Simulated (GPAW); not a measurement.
# Calculated records

```json
{"subject": "A 8-layer slab of V(100): work function by functional and basis", "lattice_ang": [[3.02, 0.0, 0.0], [0.0, 3.02, 0.0], [0.0, 0.0, 28.57]], "atoms": [["V", 0.5, 0.5, 0.315], ["V", 0.0, 0.0, 0.3679], ["V", 0.5, 0.5, 0.4207], ["V", 0.0, 0.0, 0.4736], ["V", 0.5, 0.5, 0.5248], ["V", 0.0, 0.0, 0.5782], ["V", 0.5, 0.5, 0.6309], ["V", 0.0, 1.0, 0.6764]], "method": "GPAW, PAW setups; slab in vacuum (and 2 further levels or steps)", "program": "GPAW 26.7.0", "settings_of_one_run": "mode pw, cutoff 400 eV, PBE, k mesh (10, 10), fermi-dirac smearing, smearing width 0.1 eV, nbands 160, dipole on, probe 6.8 Å", "cost": "10 runs, 4.3 h in all on 1 thread of Arm Neoverse V1, shared host (the runs of this entry)", "notes": "This run has no spin polarisation, although V can carry a moment. The runs had no spin polarisation, so a magnetic state, which thin layers of d-metal atoms can have, wasn’t tested. The in-plane lattice was kept as typed, which isn’t the functional’s own and leaves some strain; spin-orbit coupling and temperature are left out.", "results": {"work_function_upper_and_lower_face": "3.728 and 3.853 eV", "dipole_along_the_normal": "0.00626 e Å"}}
```

[Logs are printed without paths, hosts, clocks, repeated set-up lines and the standing remarks that a program may print on its own settings, such as how far it seeks lower states.]

[Hosts, paths, dates, database ids (printed as entryN), source tags and the programs' standing remarks are cut or masked in the printed files.]
